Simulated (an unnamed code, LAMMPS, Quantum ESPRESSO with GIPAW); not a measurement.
# Si8Ba8O24: from melt to NMR spectrum, part 3 of 3

LAMMPS, the unnamed code and Quantum ESPRESSO with GIPAW; PBEsol.

So far. Step 3 (Electric field gradients): The largest coupling is 131.7 MHz, on Ba16 (Ba[7]).

### 5. Magnetic response

Level of this step: DFT, PBEsol, plane-wave PAW (pslibrary 1.0.0 recipes), scalar-relativistic, GIPAW shieldings (Quantum ESPRESSO with GIPAW).

Linear response to a magnetic field of long wavelength gives the induced current, and from it the shielding tensor of every atom at once.

The input, nmr.in:

```
&inputgipaw
  job = 'nmr'
  prefix = 'x'
  tmp_dir = './tmp/'
  restart_mode = 'from_scratch'
  verbosity = 'low'
  q_gipaw = 0.01
  spline_ps = .true.
  conv_threshold = 1.0d-12
  use_nmr_macroscopic_shape = .false.
  pawproj(1) = .true.
  pawproj(2) = .true.
  pawproj(3) = .true.
/
```

Command:

```console
> mpirun -np 8 gipaw.x -in nmr.in > nmr.out
```

Log:

```text
[banner, memory and clock lines left out]
[a note of our patched build left out]

     Parallelizing q-star over 1 images

     IMPORTANT: XC functional enforced from input :
     Exchange-correlation= PBESOL
                           (   1   4  10   8   0   0   0)
     Any further DFT definition will be discarded
     Please, verify this is what you really want

     In Ba.pbesol-spn-kjpaw_psl.1.0.0-gipaw.UPF the largest augmentation function (projectors 4 and 5, L = 2) is 20.3 times
     as large as its charge; the limit is 4.5
     Functions over the limit replaced by smooth ones with the moment of the charge, as in the saved run: 4

     Check: negative core charge=   -0.000003
[...]
projs nearly linearly dependent: l=0  n1,n2= 1, 2  s=  0.99040722
[...]
alpha_pv=     50.1937 eV

     spline_ps is .false., expect some extrapolation errors

     q-space interpolation up to    60.00 Rydberg

     GIPAW job: nmr
     NMR macroscopic correction: no
[...]
Computing the magnetic susceptibility     isolve=0    ethr=  0.1000E-11
     Starting from scratch
     k-point #    1 of     1      pool #  1

     End of magnetic susceptibility calculation

     f-sum rule (1st term):
          -267.3121          0.1344          0.2181
             0.1368       -267.4309          0.1230
             0.2212          0.1183       -267.2534

     f-sum rule (2nd term):
            -1.7649         -0.0024         -0.0053
            -0.0021         -1.7641          0.0030
            -0.0055          0.0024         -1.7520

     f-sum rule (should be  -269.1322):
          -269.0771          0.1320          0.2128
             0.1347       -269.1949          0.1260
             0.2158          0.1207       -269.0054

[... susceptibilities left out ...]
     Contributions to the NMR chemical shifts: -------------------------------

     Macroscopic shape contribution in ppm:                    0.00
             0.0000          0.0000          0.0000
             0.0000          0.0000          0.0000
             0.0000          0.0000          0.0000

     Core contribution in ppm:

     Atom  1  Si  pos: (  0.151762  0.326868  0.655782)  core sigma:         836.91
     Atom  2  Si  pos: (  0.778191  0.981994  0.614896)  core sigma:         836.91
     Atom  3  Si  pos: (  0.549926  0.681882 -0.019828)  core sigma:         836.91
     Atom  4  Si  pos: (  0.632380  0.137570  0.074041)  core sigma:         836.91
     Atom  5  Si  pos: (  0.146948  0.027892  0.409540)  core sigma:         836.91
     Atom  6  Si  pos: (  0.837308  1.283009  0.367023)  core sigma:         836.91
     Atom  7  Si  pos: (  0.204997  0.653735  0.124297)  core sigma:         836.91
     Atom  8  Si  pos: (  0.510880  0.986505  0.891782)  core sigma:         836.91
     Atom  9  Ba  pos: (  0.652763  0.250197  0.788972)  core sigma:        6128.20
     Atom 10  Ba  pos: (  0.897947  0.663001  0.832742)  core sigma:        6128.20
     Atom 11  Ba  pos: (  0.897442  0.562240  0.313811)  core sigma:        6128.20
     Atom 12  Ba  pos: (  0.542660  0.957186  0.279859)  core sigma:        6128.20
     Atom 13  Ba  pos: (  1.051239  1.069838  1.053517)  core sigma:        6128.20
     Atom 14  Ba  pos: (  0.419963  0.428414  0.368216)  core sigma:        6128.20
     Atom 15  Ba  pos: (  0.208453  0.164725  1.024284)  core sigma:        6128.20
     Atom 16  Ba  pos: (  0.199321  0.854677  0.592477)  core sigma:        6128.20
     Atom 17  O   pos: (  0.744731  1.216513  0.193770)  core sigma:         270.50
     Atom 18  O   pos: (  0.716974  0.277752  0.455045)  core sigma:         270.50
     Atom 19  O   pos: (  0.621157  0.537533  0.906001)  core sigma:         270.50
     Atom 20  O   pos: (  0.029243  0.730910  0.060609)  core sigma:         270.50
     Atom 21  O   pos: (  1.031545  1.227218  0.345901)  core sigma:         270.50
[...]
Atom 16  Ba  pos: (  0.199321  0.854677  0.592477)  Total sigma:        4936.13
[...]
Ba     16    anisotropy:   -438.50    eta:    0.4387
[...]
Atom 17  O   pos: (  0.744731  1.216513  0.193770)  Total sigma:         148.81
[...]
O      17    anisotropy:     34.14    eta:    0.8023
[...]
Atom 18  O   pos: (  0.716974  0.277752  0.455045)  Total sigma:          86.44
[...]
O      18    anisotropy:    -46.23    eta:    0.8357
[...]
Atom 19  O   pos: (  0.621157  0.537533  0.906001)  Total sigma:          33.42
[...]
O      19    anisotropy:    -98.70    eta:    0.5875
[...]
Atom 20  O   pos: (  0.029243  0.730910  0.060609)  Total sigma:           3.51
[...]
O      20    anisotropy:   -161.37    eta:    0.2722
[...]
Atom 21  O   pos: (  1.031545  1.227218  0.345901)  Total sigma:         170.30
[...]
O      21    anisotropy:     63.06    eta:    0.2841
[...]
Atom 22  O   pos: (  0.125781  0.520957  0.596074)  Total sigma:          38.82
[...]
O      22    anisotropy:    -50.40    eta:    0.6699
[...]
Atom 23  O   pos: (  0.336962  0.286127  0.723769)  Total sigma:          53.70
[...]
O      23    anisotropy:    -69.63    eta:    0.3495
[...]
Atom 24  O   pos: (  0.343536  0.669839 -0.031244)  Total sigma:         160.12
[...]
O      24    anisotropy:     66.97    eta:    0.3827
[...]
Atom 25  O   pos: (  0.810145  0.185796 -0.003439)  Total sigma:          53.34
[...]
O      25    anisotropy:    122.19    eta:    0.6514
[...]
Atom 26  O   pos: (  0.515257 -0.038158  1.011075)  Total sigma:         173.34
[...]
O      26    anisotropy:     50.39    eta:    0.3977
[...]
Atom 27  O   pos: (  0.128441  0.223814  0.472152)  Total sigma:         152.86
[...]
O      27    anisotropy:     61.29    eta:    0.2205
[...]
Atom 28  O   pos: (  0.566742  0.839243  1.023708)  Total sigma:         142.74
[...]
O      28    anisotropy:     26.17    eta:    0.8504
[...]
Atom 29  O   pos: (  0.340670  1.108150  0.475671)  Total sigma:          26.26
[...]
O      29    anisotropy:   -127.68    eta:    0.3557
[...]
Atom 30  O   pos: (  0.173209  0.456051  0.162043)  Total sigma:          -9.59
[...]
O      30    anisotropy:   -110.48    eta:    0.4539
[...]
Atom 31  O   pos: (  0.279030  0.745948  0.289790)  Total sigma:          52.22
[...]
O      31    anisotropy:     42.33    eta:    0.6216
[...]
Atom 32  O   pos: (  0.205821  0.019385  0.217689)  Total sigma:          79.41
[...]
O      32    anisotropy:    -85.93    eta:    0.2913
[...]
Atom 33  O   pos: (  0.004071  0.279496  0.787955)  Total sigma:          17.77
[...]
O      33    anisotropy:   -170.66    eta:    0.4159
[...]
Atom 34  O   pos: (  0.800713  0.836104  0.479317)  Total sigma:          79.80
[...]
O      34    anisotropy:     59.06    eta:    0.7380
[...]
Atom 35  O   pos: (  0.504254  0.285544  0.103024)  Total sigma:          48.85
[...]
O      35    anisotropy:    -84.87    eta:    0.8701
[...]
Atom 36  O   pos: (  0.597835  0.945182  0.710038)  Total sigma:         169.96
[...]
O      36    anisotropy:     85.58    eta:    0.1566
[...]
Atom 37  O   pos: (  0.615138  0.649574  0.168078)  Total sigma:          51.44
[...]
O      37    anisotropy:     89.30    eta:    0.7573
[...]
Atom 38  O   pos: (  0.927740  0.990832  0.748554)  Total sigma:          37.13
[...]
O      38    anisotropy:    -46.89    eta:    0.7854
[...]
Atom 39  O   pos: (  0.755816  1.165345  0.516600)  Total sigma:         157.14
[...]
O      39    anisotropy:     45.86    eta:    0.1460
[...]
Atom 40  O   pos: (  0.313805  1.006665  0.875127)  Total sigma:          86.66
[...]
O      40    anisotropy:     60.85    eta:    0.3651
[...]
```

This build of gipaw.x prints that it isn't audited and that its numbers are no references by themselves.

The f-sum rule, a check on cutoff and mesh, is missed by at most 0.13 electrons on its diagonal, or 0.003 an atom. Its off-diagonal terms don't vanish on a single k-point.

### 6. Sites, surroundings and shifts

A spectrum shows classes of sites and no single atoms, so each atom is labelled by its neighbours.

The shieldings hold no macroscopic shape term. Neighbours count within bond cut-offs, each next neighbour once, also across a shared edge; Qn counts bridges to any network cation, and angles are those at anions between two network cations; modifiers count anions within a fixed reach (Li 2.6, Na and Ca 3.0, Sr 3.2, Ba 3.4, K 3.45 Å to O), and bonds to H stay out of an anion's mean; (×n) marks like atoms. Qn is a tetrahedron with n bridging anions; a number in brackets is a coordination number. C_Q is for 17O and 137Ba.

| atom | surroundings | further | mean bond (Å) | bridge angle (°) | σ_iso (ppm) | span (ppm) | C_Q (MHz) | η_Q |
| --- | --- | --- | --- | --- | --- | --- | --- | --- |
| Si1 | Q1 | next 1 Si | 1.651 | 136 | 399.2 | 80.9 | - | - |
| Si2 | Q2 | next 2 Si | 1.642 | 140 | 401.2 | 94.2 | - | - |
| Si3 | Q2 | next 2 Si | 1.651 | 133 | 406.9 | 121.9 | - | - |
| Si4 | Q2 | next 2 Si | 1.639 | 140 | 401.3 | 140.9 | - | - |
| Si5 | Q2 | next 2 Si | 1.641 | 138 | 408.3 | 106.6 | - | - |
| Si6 | Q3 | next 3 Si | 1.641 | 136 | 409.4 | 95.3 | - | - |
| Si7 | Q1 | next 1 Si | 1.644 | 129 | 393.2 | 50.9 | - | - |
| Si8 | Q3 | next 3 Si | 1.638 | 144 | 415.9 | 91.0 | - | - |
| Ba9 | Ba[7] | - | 2.784 | - | 4942 | 311 | 66.6 | 0.59 |
| Ba10 | Ba[7] | - | 2.832 | - | 4666 | 365 | 68.3 | 0.25 |
| Ba11 | Ba[7] | - | 2.825 | - | 5030 | 362 | -83.9 | 0.24 |
| Ba12 | Ba[8] | - | 2.794 | - | 4889 | 281 | -78.6 | 0.90 |
| Ba13 | Ba[7] | - | 2.773 | - | 4745 | 835 | -64.0 | 0.56 |
| Ba14 | Ba[8] | - | 2.851 | - | 4957 | 369 | 81.2 | 0.41 |
| Ba15 | Ba[7] | - | 2.755 | - | 4943 | 478 | -96.2 | 0.51 |
| Ba16 | Ba[7] | - | 2.838 | - | 4936 | 503 | 131.7 | 0.24 |
| O17 | bridging Si-O-Si | near 2 Ba | 1.673 | 124 | 148.8 | - | -4.32 | 0.60 |
| O18 | non-bridging Si-O | near 3 Ba | 1.601 | - | 86.4 | - | -2.96 | 0.23 |
| O19 | non-bridging Si-O | near 2 Ba | 1.603 | - | 33.4 | - | -3.01 | 0.18 |
| O20 | non-bridging Si-O | near 3 Ba | 1.625 | - | 3.5 | - | -2.43 | 0.42 |
| O21 | bridging Si-O-Si | near 2 Ba | 1.663 | 141 | 170.3 | - | -4.73 | 0.25 |
| O22 | non-bridging Si-O | near 4 Ba | 1.645 | - | 38.8 | - | -2.18 | 0.29 |
| O23 | non-bridging Si-O | near 3 Ba | 1.619 | - | 53.7 | - | -2.44 | 0.79 |
| O24 | bridging Si-O-Si | - | 1.671 | 129 | 160.1 | - | -4.66 | 0.33 |
| O25 | non-bridging Si-O | near 2 Ba | 1.606 | - | 53.3 | - | -2.66 | 0.22 |
| O26 | bridging Si-O-Si | near 2 Ba | 1.665 | 157 | 173.3 | - | -5.27 | 0.28 |
| O27 | bridging Si-O-Si | near 2 Ba | 1.681 | 136 | 152.9 | - | -4.59 | 0.24 |
| O28 | bridging Si-O-Si | near 2 Ba | 1.683 | 138 | 142.7 | - | -4.84 | 0.23 |
| O29 | non-bridging Si-O | near 2 Ba | 1.597 | - | 26.3 | - | -2.52 | 0.19 |
| O30 | non-bridging Si-O | near 3 Ba | 1.637 | - | -9.6 | - | -2.46 | 0.08 |
| O31 | non-bridging Si-O | near 3 Ba | 1.634 | - | 52.2 | - | -2.62 | 0.48 |
| O32 | non-bridging Si-O | near 3 Ba | 1.614 | - | 79.4 | - | -2.42 | 0.18 |
| O33 | non-bridging Si-O | near 3 Ba | 1.637 | - | 17.8 | - | -2.57 | 0.33 |
| O34 | non-bridging Si-O | near 4 Ba | 1.610 | - | 79.8 | - | -2.29 | 0.10 |
| O35 | non-bridging Si-O | near 2 Ba | 1.590 | - | 48.9 | - | -2.35 | 0.69 |
| O36 | bridging Si-O-Si | - | 1.659 | 138 | 170.0 | - | -5.09 | 0.33 |
| O37 | non-bridging Si-O | near 3 Ba | 1.619 | - | 51.4 | - | -3.14 | 0.10 |
| O38 | non-bridging Si-O | near 3 Ba | 1.613 | - | 37.1 | - | -2.71 | 0.10 |
| O39 | bridging Si-O-Si | near 2 Ba | 1.672 | 143 | 157.1 | - | -5.34 | 0.10 |
| O40 | non-bridging Si-O | near 3 Ba | 1.597 | - | 86.7 | - | -2.76 | 0.46 |

Gathered by surroundings (P_Q = |C_Q| (1 + η²/3)^½):

| nucleus | surroundings | atoms | scale | mean (ppm) | range (ppm) | mean P_Q (MHz) |
| --- | --- | --- | --- | --- | --- | --- |
| 29Si | Q1 | 2 | σ_iso | 396.2 | 393.2 to 399.2 | - |
| 29Si | Q2 | 4 | σ_iso | 404.4 | 401.2 to 408.3 | - |
| 29Si | Q3 | 2 | σ_iso | 412.7 | 409.4 to 415.9 | - |
| 17O | non-bridging Si-O | 16 | σ_iso | 46.2 | -9.6 to 86.7 | 2.65 |
| 17O | bridging Si-O-Si | 8 | σ_iso | 159.4 | 142.7 to 173.3 | 4.93 |
| 137Ba | Ba[7] | 6 | σ_iso | 4877 | 4666 to 5030 | 87.41 |
| 137Ba | Ba[8] | 2 | σ_iso | 4923 | 4889 to 4957 | 86.01 |

### 7. Outcome

| Quantity | Value |
| --- | --- |
| non-bridging anions per network cation | 2.00 |
| 29Si in Q1 | 2 atoms, mean σ_iso 396.2 ppm |
| 29Si in Q2 | 4 atoms, mean σ_iso 404.4 ppm |
| 29Si in Q3 | 2 atoms, mean σ_iso 412.7 ppm |
| 17O, non-bridging Si-O | 16 atoms, mean σ_iso 46.2 ppm, mean P_Q 2.65 MHz |
| 17O, bridging Si-O-Si | 8 atoms, mean σ_iso 159.4 ppm, mean P_Q 4.93 MHz |
| 137Ba, Ba with 7 neighbours | 6 atoms, mean σ_iso 4877 ppm, mean P_Q 87.41 MHz |
| 137Ba, Ba with 8 neighbours | 2 atoms, mean σ_iso 4923 ppm, mean P_Q 86.01 MHz |

The 40 atoms fall into 7 classes of surroundings; 29Si covers σ_iso 393.2 to 415.9 ppm over Q1, Q2 and Q3. The mean 29Si shift (read from the shieldings) falls with the number of bridging anions, by 8 ppm per bridge from Q1 to Q3, the order on which Qn assignments rest, though with so few atoms angles weigh in as well. Non-bridging oxygens have smaller couplings than bridging ones (mean P_Q 2.6 against 4.9 MHz), as their bonds to the modifiers are more ionic. The 137Ba classes overlap, and bond length explains only part of their spread (correlation with the shift (read from the shieldings) -0.08 over 8 atoms). The cell shrank by 4.3 % in volume. A cell this small, quenched at 10 K/ps, samples local units but gives no reliable shares of them. Strain and the lack of motion tend to raise the couplings of tetrahedral and modifier sites above measured ones. In tests on four oxide crystals this set-up gave field gradients 2 to 6 % above those of a second PAW code at oxygen, and 10 % below at Al in corundum. Spin-orbit coupling is missing, which matters for the heavy atoms and their light neighbours. Semilocal functionals place the empty d states of Ba too low, which deshields neighbouring O and F too much. The response used a single k-point, (¼, ¼, ¼). In tests on three oxide cells of about 25 atoms that left errors of 1 to 3.5 ppm on Si and Al, under 1 ppm on B, Li and H and 5 to 12 ppm on O (r.m.s., against a shifted 2×2×2 mesh); other nuclei were not tested. Spans missed by up to 10 ppm on Si and Al and by tens of ppm on O, so none are given for anions.

[Banner, clock, file and message-heading lines were taken out of the pw.x and gipaw.x logs.]

[Logs are printed without paths, hosts, clocks, repeated set-up lines and the standing remarks that a program may print on its own settings, such as how far it seeks lower states.]

[Hosts, paths, dates, database ids (printed as entryN), source tags and the programs' standing remarks are cut or masked in the printed files.]

[Where a shifted k mesh is named, it is that of the shielding runs; field gradients and relaxations by the unnamed code can have run on the unshifted mesh.]

[This study's Quantum ESPRESSO runs used a patched development version (8.0dev).]
